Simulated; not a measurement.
**HfSeS (1T monolayer (Janus)): the gap up the ladder of methods**

What gap does each level of theory give for HfSeS (1T monolayer (Janus)), and in what time?

Method: density functionals, hybrids and G0W0, plane waves, PAW.

## 1. Set-up

The cell holds 3 atoms: 1 Hf, 1 S and 1 Se. Its edges and angles: a = 3.718 Å, b = 3.718 Å, c = 29.200 Å, α = 90.0°, β = 90.0°, γ = 120.0°. Vacuum lies along c.

The structure was relaxed with PBE. The runs that relaxed it are not among those shown. Spin-orbit coupling is left out unless a step names it. The Coulomb interaction is cut off across the vacuum.

The logs state that the PAW files were generated under PBE.

## 2. PBE on the 6×6×1 mesh

Levels along a band path and on the mesh show where this functional puts the band edges.

This step: DFT, PBE, plane waves, PAW; PAW set soft_1.

input.yaml

```yaml
crystal:
  lattice:
    - [3.7179336026, 0.0, 0.0]
    - [-1.8589668013, 3.2198249494, 0.0]
    - [0.0, 0.0, 29.2]
  atoms:
    - { symbol: Hf, position: [0.0, 0.0, 0.5040334804] }
    - { symbol: S, position: [0.3333333333, 0.6666666667, 0.5515380749] }
    - { symbol: Se, position: [0.6666666667, 0.3333333333, 0.4484619251] }
  periodic: [true, true, false]
kpoints:
  mp_grid: { grid: [6, 6, 1] }
  band_path:
    path:
      - [0, 0, 0]
      - [0.5, 0, 0]
      - [0.3333333333333, 0.3333333333333, 0]
      - [0, 0, 0]
    npoints: 10
hamiltonian:
  xc: pbe
  pseudopotentials: { kind: paw, paw: { folder: soft_1 } }
scf:
  occupations: { method: fermi_dirac, width: 0.02 }
  n_extra_bands: 5
output:
  eigenvalues: true
  write_density: true
  write_potential: true
  elf: true
  volumetric_format: npy
```

Run with:

```bash
$ dft run input.yaml --threads 4 --pin off --max-ram 17510MiB --backend cpu --events-out ev --progress --plain --runs-dir out
```

Numbers of over 12 decimals in the logs are rounded to 6 here.

Output:

```text
scf.n_extra_bands = 5 over 24 filled bands (N_el = 48.0): the run solves 29 bands
Engine: dft, aarch64-unknown-linux-gnu
Pseudopotentials: kind: paw
Pseudopotential: Hf, paw, valence charge 26, recommended cutoff 420 eV (normal), soft_1/Hf.paw
Pseudopotential: S, paw, valence charge 6, recommended cutoff 420 eV (normal), soft_1/S.paw
Pseudopotential: Se, paw, valence charge 16, recommended cutoff 420 eV (normal), soft_1/Se.paw
Functional definition: PBE
  parameter kappa = 0.804
  parameter beta = 0.066725
  exchange = pbe_x(kappa = kappa, mu = beta*pi^2/3)
  correlation = pbe_c(beta = beta)
Crystal: 3 atoms, lattice volume = 349.556 Å³
Basis set: ecut = 420 eV, 6865 PW (Γ)
Bands: 29, of which v1, the nominal top of the filled ones, is band 24 counted from 1 (23 counted from 0)
Symmetry: 6 space group operations
Space group: P3m1 (ITA 156), of the structure as read, at distance tolerance 7.0e-5 Å
k-points: 7 of 36 (time reversal used)
Non-local potential: Hf, projectors of the file, l = 0: 3, l = 1: 2, l = 2: 2, l = 3: 3
Non-local potential: S, projectors of the file, l = 0: 2, l = 1: 2, l = 2: 1
Non-local potential: Se, projectors of the file, l = 0: 2, l = 1: 2, l = 2: 3, l = 3: 1
PAW form: soft (Blöchl's): semilocal exchange-correlation on the pseudo side does not see the compensation charge
PAW one-centre angular grid: Hf, 590 points (default); XC on 64 Gauss nodes
PAW one-centre angular grid: S, 110 points (default); XC on 64 Gauss nodes
PAW one-centre angular grid: Se, 590 points (default); XC on 64 Gauss nodes
Initial density: superposition of atomic densities (neutral atoms: chi_scale 0, normalization atom)
Initial wavefunctions: pseudopotential atomic-orbital guess
Functional: x = pbe(κ = 0.804, μ = 0.219515), c = pbe(β = 0.066725)
SCF iter   1: F=—  HF=-22098.474157 eV  |F-HF|=—  |Δ(HF+E_count)|=         —  Δρ=2.17e-2  dr2=2.73e0  ethr=3.10e-3  ⟨swp⟩=14.9  Hψ=1398  notcnv=0
preconditioner: auto → Resta (q_TF=auto, 1.960 Å⁻¹)  ε∞=1.8  [insulator: Δε(μ)=1.671 eV  Ē_g=11.815 eV  σ=0.020 eV  W_gap=1.00  n_scr=24 (ndim 8)  ℏωp=10.9 eV  f_vac=0.770  D(μ)=0.00/eV (n_scr^D=0)  ε∞_Penn≈1.8  vacuum switching on, ρ_ref=1.0e-2 e/Å³]
SCF iter   2: F=—  HF=-22097.787589 eV  |F-HF|=—  |Δ(HF+E_count)|=   6.87e-1  Δρ=9.09e-3  dr2=4.51e-1  ethr=3.10e-3  ⟨swp⟩=4.9  Hψ=525  notcnv=0  defer=7
SCF iter   3: F=—  HF=-22097.719273 eV  |F-HF|=—  |Δ(HF+E_count)|=   6.83e-2  Δρ=5.08e-3  dr2=1.27e-1  ethr=9.39e-4  ⟨swp⟩=3.9  Hψ=407  notcnv=0  defer=7
SCF iter   4: F=—  HF=-22097.712256 eV  |F-HF|=—  |Δ(HF+E_count)|=   7.02e-3  Δρ=2.53e-3  dr2=6.72e-2  ethr=2.64e-4  ⟨swp⟩=3.9  Hψ=397  notcnv=0  defer=7
SCF iter   5: F=—  HF=-22097.707559 eV  |F-HF|=—  |Δ(HF+E_count)|=   4.70e-3  Δρ=1.24e-3  dr2=1.31e-2  ethr=1.40e-4  ⟨swp⟩=4.0  Hψ=339  notcnv=0  defer=6
SCF iter   6: F=—  HF=-22097.707651 eV  |F-HF|=—  |Δ(HF+E_count)|=   9.21e-5  Δρ=6.15e-4  dr2=2.53e-3  ethr=2.73e-5  ⟨swp⟩=3.1  Hψ=343  notcnv=0  defer=6
SCF iter   7: F=—  HF=-22097.707750 eV  |F-HF|=—  |Δ(HF+E_count)|=   9.86e-5  Δρ=1.70e-4  dr2=1.24e-4  ethr=5.27e-6  ⟨swp⟩=3.0  Hψ=423  notcnv=0  defer=6
SCF iter   8: F=—  HF=-22097.707669 eV  |F-HF|=—  |Δ(HF+E_count)|=   8.06e-5  Δρ=6.57e-5  dr2=1.50e-5  ethr=2.59e-7  ⟨swp⟩=2.7  Hψ=416  notcnv=0  defer=6
SCF iter   9: F=—  HF=-22097.707628 eV  |F-HF|=—  |Δ(HF+E_count)|=   4.16e-5  Δρ=2.05e-5  dr2=1.07e-6  ethr=3.13e-8  ⟨swp⟩=2.9  Hψ=444  notcnv=0  defer=6
SCF iter  10: F=-22097.707628 eV  HF=-22097.707628 eV  |F-HF|=2.65e-8  |Δ(HF+E_count)|=   3.08e-7  Δρ=4.34e-6  dr2=6.17e-8  ethr=2.08e-10  ⟨swp⟩=13.7  Hψ=1102  notcnv=0
SCF 1 converged in 10 iterations: F = -22097.707628 eV  dr2 = 6.17e-8
[...]
NSCF: frozen V_eff on 31 k-points
WARN: The output density's exchange-correlation potential varies sharply where the density is thin. Do not read a vacuum level from v_tot or v_xc, or from such a field of the output density. On a cell that repeats whose density bears no net charge and no dipole along the vacuum's axis use v_es (v_loc + v_h of the components); under efield.dipole_correction with no amplitude use v_es + v_field, which holds any externa [...]
SCF converged after 10 iterations
Free energy (F): -22097.707628 eV
Harris-Foulkes:  -22097.707628 eV  (|F-HF|=2.65e-8)
Internal energy: -22097.707628 eV  (E = F + TS)
E sigma→0 (E₀):  -22097.707628 eV
Fermi energy:    -5.390553 eV
--- Per-component energies (eV) ---
  E_band       = -1308.352928
  E_kinetic    = 620.225235
  E_local      = -115067.894819  (includes V_loc(G=0)·N_el)
  E_nonlocal   = -259.540898
  E_hartree    = 57040.796711
  E_xc         = -439.739316
  E_vxc        = -426.742842  (∫ρ·V_xc dr)
  E_paw        = -10435.664213  (= ΣΔE_a)
  E_vpaw       = -256.010632  (= ΣTr[D̂ρ^β])
  E_aug_tail   = -0.000294  (compensation charges beyond the density's cutoff)
  E_ewald      = 46444.109967
  E_smearing   = -0.000000  (= −TS)
  E_closure    = 0.000000  (closes the sum)
  Σ components = -22097.707628   (vs F -22097.707628, Δ=0.00e0)
--- Band table (eV; the first three rows and the last of 7) ---
  k-point 0: bands = [... 20 lower, -8.6575, -6.9588, -5.8132, -5.8132, -4.1931, -4.1931, -3.5630, -1.2543, ... 1 higher]
  k-point 1: bands = [... 20 lower, -8.5444, -7.4363, -6.5629, -6.4225, -4.3249, -3.4335, -3.0066, -1.5180, ... 1 higher]
  k-point 2: bands = [... 20 lower, -8.5543, -8.4590, -6.9655, -6.8885, -4.7992, -2.6525, -2.4565, -0.7460, ... 1 higher]
  k-point 6: bands = [... 20 lower, -9.2789, -8.0045, -7.9050, -7.8103, -3.5050, -2.8984, -2.6149, -0.6563, ... 1 higher]
```

Wall time 5 s (4 threads of Arm Neoverse V2, shared host); peak memory 0.64 GiB.

This step gave:

- filled bands: 24
- gap: 0.8535 eV
- valence top at: Γ
- conduction bottom at: M
- least direct gap: 1.620 eV
- cell height: 29.2 Å
- thickness between outer atoms: 3.010 Å
- ionisation potential (top face): 5.797 eV
- electron affinity (top face): 4.944 eV

Over mesh and path the gap is 0.853 eV, from k = Γ to k = (0.500, 0.000, 0.000). The least direct gap found is 1.620 eV, at k = Γ. The program's warnings for this run: xc potential rough in thin density.

## 3. PBE+SOC on the 9×9×1 mesh

This run has two-component orbitals with spin-orbit coupling.

This step: DFT, PBE with spin-orbit coupling, plane waves, PAW; PAW set soft_1.

Changes to input.yaml since step 2:

```diff
@@ -11,3 +11,3 @@
 kpoints:
-  mp_grid: { grid: [6, 6, 1] }
+  mp_grid: { grid: [9, 9, 1] }
   band_path:
@@ -21,11 +21,10 @@
   xc: pbe
-  pseudopotentials: { kind: paw, paw: { folder: soft_1 } }
+  pseudopotentials: { kind: paw_fr, paw: { folder: soft_1 } }
 scf:
   occupations: { method: fermi_dirac, width: 0.02 }
-  n_extra_bands: 5
+  n_extra_bands: 10
+magnetization:
+  noncollinear: true
+  spin_orbit: true
 output:
   eigenvalues: true
-  write_density: true
-  write_potential: true
-  elf: true
-  volumetric_format: npy
```

Output:

```text
[...]
non-collinear run that drives no moment, with spin-orbit: no starting moment large enough to seed its density (crystal.atoms[].spin), no starting occupations that ask for one, no magnetisation constraint and no magnetic field, so the semilocal B_xc is pinned to zero
Crystal: 3 atoms, lattice volume = 349.556 Å³
Basis set: ecut = 420 eV, 6865 PW (Γ)
Bands: 58, of which v1, the nominal top of the filled ones, is band 48 counted from 1 (47 counted from 0)
Symmetry: 6 space group operations + 6 with time reversal
[...]
k-points: 12 of 81 (time reversal used)
Projection manifold: j_resolved (fully-relativistic pseudo-atomic orbitals)
[...]
SCF iter   1: F=—  HF=-22117.279796 eV  |F-HF|=—  |Δ(HF+E_count)|=         —  Δρ=2.15e-2  dr2=2.67e0  dr2_m=0.00e0 (ungated)  ethr=3.10e-3  |M|=0.00e0 ∫|m|=0.00e0 μB  |m|>n=0.0e0 m-floor=0.0e0 τ_xc=0.0e0  β_m=0.30  ⟨swp⟩=13.7  Hψ=4559  notcnv=0
[...]
Magnetization: |M| = 0.0000 μB,  M = (+0.0000, +0.0000, +0.0000) μB
Absolute magnetization: 0.0000 μB (∫|m|)
  site 0: m = (+0.0000, +0.0000, +0.0000) μB, |m| = 0.0000 μB  (R = 1.05 Å)
  site 1: m = (+0.0000, +0.0000, +0.0000) μB, |m| = 0.0000 μB  (R = 1.05 Å)
  site 2: m = (+0.0000, +0.0000, +0.0000) μB, |m| = 0.0000 μB  (R = 1.11 Å)
Free energy (F): -22116.537932 eV
[...]
Internal energy: -22116.537932 eV  (E = F + TS)
E sigma→0 (E₀):  -22116.537932 eV
Fermi energy:    -5.323625 eV
[...]
--- Band table (eV; the first three rows and the last of 12) ---
  k-point 0: bands = [... 44 lower, -5.9400, -5.9400, -5.6818, -5.6818, -4.2141, -4.2141, -4.1697, -4.1697, ... 6 higher]
  k-point 1: bands = [... 44 lower, -6.7280, -6.4902, -6.1481, -6.1122, -4.2009, -4.1791, -3.7748, -3.7741, ... 6 higher]
  k-point 2: bands = [... 44 lower, -6.7728, -6.6981, -6.4881, -6.4845, -4.4984, -4.4700, -3.1425, -3.1374, ... 6 higher]
  k-point 11: bands = [... 44 lower, -7.9617, -7.8464, -7.8298, -7.7924, -3.5028, -3.5008, -3.0104, -2.7431, ... 6 higher]
  ° read free of the cell's end (the report's vacuum.weakly_bound_levels)
[key lines of the parts left out:]
SCF converged after 10 iterations
```

Run time: 42 s. Hardware: 4 threads; peak memory 1.8 GiB.

This step gave:

```
filled bands                    : 48
gap                             : 0.7352 eV
valence top at                  : Γ
conduction bottom at            : M
least direct gap                : 1.468 eV
cell height                     : 29.2 Å
thickness between outer atoms   : 3.010 Å
ionisation potential (top face) : 5.674 eV
electron affinity (top face)    : 4.939 eV
```

Over mesh and path the gap is 0.735 eV, from k = Γ to k = (0.500, 0.000, 0.000). The least direct gap found is 1.468 eV, at k = Γ. On the 9×9×1 mesh alone the same run gives 0.748 eV, so that mesh misses an edge of PBE+SOC: 0.748 − 0.735 = +0.013 eV. PBE+SOC against PBE: 0.735 − 0.853 = −0.118 eV. The runs also differ in mesh (6×6×1 and 9×9×1), so how much of this comes from spin-orbit coupling alone is not known.

## 4. HSE06 on the 6×6×1 mesh

HSE06 mixes in a quarter of exact exchange at short range.

This step: DFT, HSE06, plane waves, PAW; PAW set soft_1.

input.yaml, the sections that differ from step 3:

```yaml
kpoints:
  mp_grid: { grid: [6, 6, 1] }
  band_path:
    path: [[0.0, 0.0, 0.0], [0.5, 0.0, 0.0], [0.3333333333, 0.3333333333, 0.0]]
    npoints: 1
hamiltonian:
  xc: hse06
  pseudopotentials: { kind: paw, paw: { folder: soft_1 } }
scf:
  occupations: { method: fixed }
  n_extra_bands: 5
  convergence: { dr2_threshold: 1.0e-10 }
# crystal, output: as in step 3
# magnetization: removed
```

Output:

```text
[...]
davidson cushion auto → on  (no smearing: the cushion is to keep the highest requested band from converging to the state above it; pin scf.eigensolver.cushion to override)
Crystal: 3 atoms, lattice volume = 349.556 Å³
Basis set: ecut = 420 eV, 6865 PW (Γ)
Bands: 29, of which v1, the nominal top of the filled ones, is band 24 counted from 1 (23 counted from 0)
Symmetry: 6 space group operations
[...]
k-points: 7 of 36 (time reversal used)
[...]
k-point 0: bands = [... 20 lower, -9.5681, -7.6357, -6.3903, -6.3903, -3.9081, -3.9081, -3.1941, -0.9756, ... 1 higher]
  k-point 1: bands = [... 20 lower, -9.4541, -8.1215, -7.2176, -7.0166, -4.0706, -3.0990, -2.6275, -1.2084, ... 1 higher]
  k-point 2: bands = [... 20 lower, -9.4040, -9.3681, -7.6704, -7.5739, -4.6010, -2.1980, -2.0075, -0.3770, ... 1 higher]
  k-point 6: bands = [... 20 lower, -10.2116, -8.8469, -8.7532, -8.5931, -3.1367, -2.5058, -2.1772, -0.2755, ... 1 higher]
  the weakly bound empty levels are not read free of the cell's end (exact_exchange)
[key lines of the parts left out:]
Free energy (F): -22100.323764 eV
Fermi energy:    -6.390292 eV
```

Elapsed: 68 s, on 4 threads; peak memory 5.1 GiB; 4.2 min of CPU time.

Numbers from this step:

```
gap                             : 1.600 eV
valence top at                  : Γ
conduction bottom at            : M
least direct gap                : 2.482 eV
ionisation potential (top face) : 6.346 eV
electron affinity (top face)    : 4.745 eV
exact-exchange fraction         : 0.25
```

Over mesh and listed points the gap is 1.600 eV, from k = Γ to k = (0.500, 0.000, 0.000). The least direct gap found is 2.482 eV, at k = Γ. HSE06 against PBE: 1.600 − 0.853 = +0.747 eV, with the same mesh, files and cutoff, and both edges at the same k points.

## 5. PBE0 on the 6×6×1 mesh

PBE0 mixes in a quarter of exact exchange at all distances.

This step: DFT, PBE0, plane waves, PAW; PAW set soft_1.

Changes to input.yaml since step 4:

```diff
@@ -16,3 +16,3 @@
 hamiltonian:
-  xc: hse06
+  xc: pbe0
   pseudopotentials: { kind: paw, paw: { folder: soft_1 } }
@@ -21,3 +21,2 @@
   n_extra_bands: 5
-  convergence: { dr2_threshold: 1.0e-10 }
 output:
```

Output:

```text
[...]
Crystal: 3 atoms, lattice volume = 349.556 Å³
Basis set: ecut = 420 eV, 6865 PW (Γ)
Bands: 29, of which v1, the nominal top of the filled ones, is band 24 counted from 1 (23 counted from 0)
Symmetry: 6 space group operations
[...]
k-points: 7 of 36 (time reversal used)
[...]
k-point 0: bands = [... 20 lower, -9.9730, -8.0124, -6.7203, -6.7203, -3.5694, -3.5694, -2.8404, -0.6754, ... 1 higher]
  k-point 1: bands = [... 20 lower, -9.8555, -8.4959, -7.5834, -7.3629, -3.7294, -2.7401, -2.2621, -0.8628, ... 1 higher]
  k-point 2: bands = [... 20 lower, -9.8081, -9.7687, -8.0432, -7.9346, -4.2644, -1.8273, -1.6372, -0.0206, ... 1 higher]
  k-point 6: bands = [... 20 lower, -10.6268, -9.2408, -9.1469, -8.9817, -2.7794, -2.1335, -1.8024, 0.0943, ... 1 higher]
  the weakly bound empty levels are not read free of the cell's end (exact_exchange)
[key lines of the parts left out:]
Free energy (F): -22098.142266 eV
Fermi energy:    -6.720325 eV
```

It took 73 s on 4 threads; peak memory 5.1 GiB.

This step gave:

| Property | Result |
| --- | --- |
| gap | 2.266 eV |
| valence top at | Γ |
| conduction bottom at | M |
| least direct gap | 3.151 eV |
| ionisation potential (top face) | 6.676 eV |
| electron affinity (top face) | 4.410 eV |
| exact-exchange fraction | 0.25 |

Over mesh and listed points the gap is 2.266 eV, from k = Γ to k = (0.500, 0.000, 0.000). The least direct gap found is 3.151 eV, at k = Γ. PBE0 against HSE06: 2.266 − 1.600 = +0.666 eV, with the same mesh, files and cutoff, and both edges at the same k points.

## 6. G0W0@PBE, 6×6×1 mesh, 677 empty bands, screening to 90 eV, PAW set soft_1 files

G0W0 replaces the xc potential by a self-energy built once from the orbitals of the start. Levels are corrected in the window of bands that the input names, at points of the mesh.

This step: G0W0 on PBE, plane waves, PAW; PAW set soft_1.

Changes to input.yaml since step 5:

```diff
@@ -12,7 +12,4 @@
   mp_grid: { grid: [6, 6, 1] }
-  band_path:
-    path: [[0.0, 0.0, 0.0], [0.5, 0.0, 0.0], [0.3333333333, 0.3333333333, 0.0]]
-    npoints: 1
 hamiltonian:
-  xc: pbe0
+  xc: pbe
   pseudopotentials: { kind: paw, paw: { folder: soft_1 } }
@@ -20,4 +17,8 @@
   occupations: { method: fixed }
-  n_extra_bands: 5
-output:
-  eigenvalues: true
+  convergence: { dr2_threshold: 1.0e-10 }
+gw:
+  n_empty_bands: 677
+  ecut_chi: 90.0
+  qp_bands: [v2, c2]
+  qp_kpoints: band_edges
+  screening: { model: contour_deformation }
```

Output:

```text
[...]
Crystal: 3 atoms, lattice volume = 349.556 Å³
Basis set: ecut = 420 eV, 6865 PW (Γ)
Bands: 29, of which v1, the nominal top of the filled ones, is band 24 counted from 1 (23 counted from 0)
Symmetry: 6 space group operations
[...]
k-points: 7 of 36 (time reversal used)
[...]
1    26     -3.4335   -11.2579    -4.6346   -16.4395  0.6949    -2.8722    -2.8865  root
[...]
6    23     -7.9051   -17.6013     2.5872   -14.3259  0.6798    -8.6212    -8.5932  root
     6    24     -7.8104   -17.7691     2.3126   -14.8416  0.6729    -8.4519    -8.4252  root
     6    25     -3.5050   -10.1811    -4.9523   -15.6959  0.7032    -2.9252    -2.9426  root
     6    26     -2.8984   -11.0285    -4.9080   -16.4964  0.6862    -2.3204    -2.3385  root
[key lines of the parts left out:]
SCF converged after 14 iterations
Free energy (F): -22097.707628 eV
Fermi energy:    -5.813366 eV
```

Wall time 12 min (4 threads); peak memory 8.4 GiB; 48 min of CPU time.

This step gave:

```yaml
bands_summed: 701
plane_waves_in_the_screening_matrix: 651
g0w0_gap_over_the_corrected_points: 1.892 eV
k_of_the_valence_top: 0, 0, 0
k_of_the_conduction_bottom: 0, -0.5, 0
starting_gap_on_the_mesh: 0.8536 eV
z_at_the_valence_top: 0.7182
z_at_the_conduction_bottom: 0.7199
least_direct_g0w0_gap_over_the_corrected_points: 2.755 eV
```

Over 6 of 7 irreducible mesh points the G0W0 gap is 1.892 eV, from k = Γ to k = (0.000, -0.500, 0.000). The PBE gap of this run on the mesh is 0.854 eV. The two states that bound the G0W0 gap lie that far apart at the start, so the correction of the gap is 1.892 − 0.854 = +1.038 eV.

(Part 1 of 2 ends here.)

[Paths, hosts, dates, memory and timing lines, banners, echoed tables and standing remarks are left out of the program output.]

[Logs are printed without paths, hosts, clocks, repeated set-up lines and the standing remarks that a program may print on its own settings, such as how far it seeks lower states.]

[Runs of the session that timed out or met a known fault of the program may be left out.]

[Cells called generated may have been cut or substituted from an entry of the Crystallography Open Database or the Materials Project.]

[Hosts, paths, dates, database ids (printed as entryN), source tags and the programs' standing remarks are cut or masked in the printed files.]
